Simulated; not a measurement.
Entries from a set of simulations; values are calculated unless marked as measured.

## Phonons of NbGaGe in the AlB2 type

It takes space group P-6m2 (No. 187, hexagonal). Conventional cell: a = 4.620 Å, b = 4.620 Å, c = 2.722 Å, α = 90.00°, β = 90.00°, γ = 120.00°. Nearest to Nb lie 2 Nb at 2.72 Å and 6 Ga at 2.99 Å and 6 Ge at 2.99 Å. Nearest to Ga lie 3 Ge at 2.67 Å and 2 Ga at 2.72 Å and 6 Nb at 2.99 Å. Nearest to Ge lie 3 Ga at 2.67 Å and 2 Ge at 2.72 Å and 6 Nb at 2.99 Å. Farther neighbours are not listed.

- method: DFT PBE, scalar-relativistic, plane waves, PAW; PAW set soft_1
- program: unnamed code
- settings of one run: cutoff 420 eV, 6×6×9 k-mesh, Methfessel-Paxton occupations, smearing width 0.2 eV, 3×3×3 q-mesh, PAW set soft 1
- cost: 6 runs, 5.5 min in all on 4 threads of Arm Neoverse V2, shared host (the runs of this entry)
- notes: The structure was built from a prototype and need not be the compound’s stable phase. The program’s warnings: phonon interpolation lacks quadrupole term and vibrations at or below zero. The structure is a hand-built model. The structure was built by hand as an ordered model, and its stability against other phases was not tested.
- phonon run of the rows without a label of their own: PBE, q 3×3×3, k 6×6×9
- softest mode on the q mesh: -43.9 cm⁻¹ at q = (0, 0.333, 0)
- highest frequency, solved or plainly interpolated: 243 cm⁻¹

The lattice is dynamically unstable at this level: a mode at q = (0, 0.333, 0) is imaginary, 43.9i cm⁻¹, so no harmonic coupling constant or resistivity is defined for this structure. These meshes are coarse, and single modes of a metal can move by tens of cm⁻¹ with the k mesh. The mode is weak and these meshes are coarse, so a denser k mesh or another smearing could remove it. The phonon runs are not spin-polarised.

[Hosts, paths, dates, database ids (printed as entryN), source tags and the programs' standing remarks are cut or masked in the printed files.]
